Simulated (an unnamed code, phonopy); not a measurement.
Entries from a set of simulations; values are calculated unless marked as measured.

```cif
data_liy
_symmetry_space_group_name_H-M 'Pm-3m'
_symmetry_Int_Tables_number 221
_cell_length_a 3.6816
_cell_length_b 3.6816
_cell_length_c 3.6816
_cell_angle_alpha 90.000
_cell_angle_beta 90.000
_cell_angle_gamma 90.000
_cell_volume 49.90
loop_
_atom_site_label
_atom_site_type_symbol
_atom_site_symmetry_multiplicity
_atom_site_Wyckoff_symbol
_atom_site_fract_x
_atom_site_fract_y
_atom_site_fract_z
_atom_site_occupancy
Y1 Y 1 b 0.50000 0.50000 0.50000 1
Li1 Li 1 a 0.00000 0.00000 0.00000 1
_calc_subject 'How LiY (hypothetical, Pm-3m) expands on warming'
_calc_method 'DFT PBEsol, scalar-relativistic, plane waves, PAW'
_calc_program 'unnamed code and phonopy 4.10.0'
_calc_settings_of_one_run 'cutoff 487.2 eV, 12×12×12 k-mesh, Methfessel-Paxton occupations, smearing width 0.2 eV, highest temperature 650 K, 4×4×4 q-mesh'
_calc_cost '9 runs, 48 min in all on 4 threads of Arm Neoverse V2, shared host (the runs of this entry)'
_calc_notes 'The structure was built from a prototype and need not be the compound’s stable phase. The program’s warnings: thermal expansion settings.'
_calc_settings_of_these_figures 'PBEsol, 487.2 eV, k 12×12×12, q 4×4×4'
_calc_volume_expansion_coefficient_at_298_k '43.01 1e-6/K'
_calc_c_p_at_298_k '24.00 J/mol-atom/K'
_calc_entropy_at_298_k '34.86 J/mol-atom/K'
_calc_isothermal_bulk_modulus_at_298_k '30.19 GPa'
_calc_grueneisen_parameter_at_298_k '0.8342'
_calc_volume_at_298_k '25.33 Å³/atom'
_calc_principal_linear_expansion_coefficients_at_298_k '14.34, 14.34, 14.34 1e-6/K'
```

[Logs are printed without paths, hosts, clocks, repeated set-up lines and the standing remarks that a program may print on its own settings, such as how far it seeks lower states.]

[Hosts, paths, dates, database ids (printed as entryN), source tags and the programs' standing remarks are cut or masked in the printed files.]

[A step with changed settings may run another functional than the one named; its input shows which.]
